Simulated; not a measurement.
# Calculated records

```
Slab bands of 1T-PdTe2, single
1.0
     4.03000    0.00000    0.00000
    -2.01500    3.49008    0.00000
     0.00000    0.00000   20.54100
Te Pd
2 1
Direct
  0.66667 0.33333 0.43655
  0.33333 0.66667 0.56345
  0.00000 0.00000 0.50000
# method: plane-wave DFT, LDA, built-in PAW (and 1 further level or step)
# program: unnamed code
# settings of one run: cutoff 420 eV, 12×12×1 k-mesh, smearing width 0.05 eV, surface 1T-PdTe2, single
# cost: 5 runs, 14 min in all on 2 threads of Arm Neoverse N1, shared host (the runs of this entry)
# notes: The program’s warnings: xc potential rough in thin density. The slab has an inversion centre, so with spin-orbit coupling every level stays doubly degenerate, and a Rashba splitting of one face can’t be read off as a split pair. Semilocal functionals give gaps that are too small, and confinement in a thin slab widens them. The in-plane lattice is held at a typed value, so part of the relaxation answers the strain against the functional’s own lattice constant. Image-potential states are missing at this level, since the potential falls off too fast in the vacuum.
# ionisation energy, upper face, without spin-orbit coupling: 4.94 eV
# electron affinity, upper face, without spin-orbit coupling: 4.65 eV
# ionisation energy, upper face, with spin-orbit coupling: 4.36 eV
# electron affinity, upper face, with spin-orbit coupling: 4.32 eV
# gap without spin-orbit coupling: 0.299 eV
# gap with spin-orbit coupling: 0.0326 eV
```

[Logs are printed without paths, hosts, clocks, repeated set-up lines and the standing remarks that a program may print on its own settings, such as how far it seeks lower states.]

[Hosts, paths, dates, database ids (printed as entryN), source tags and the programs' standing remarks are cut or masked in the printed files.]

[Maps of the electrostatic potential energy from the program leave out the sawtooth potential of an applied field or a dipole correction, so their vacuum need not be flat; planar profiles and work functions include it.]
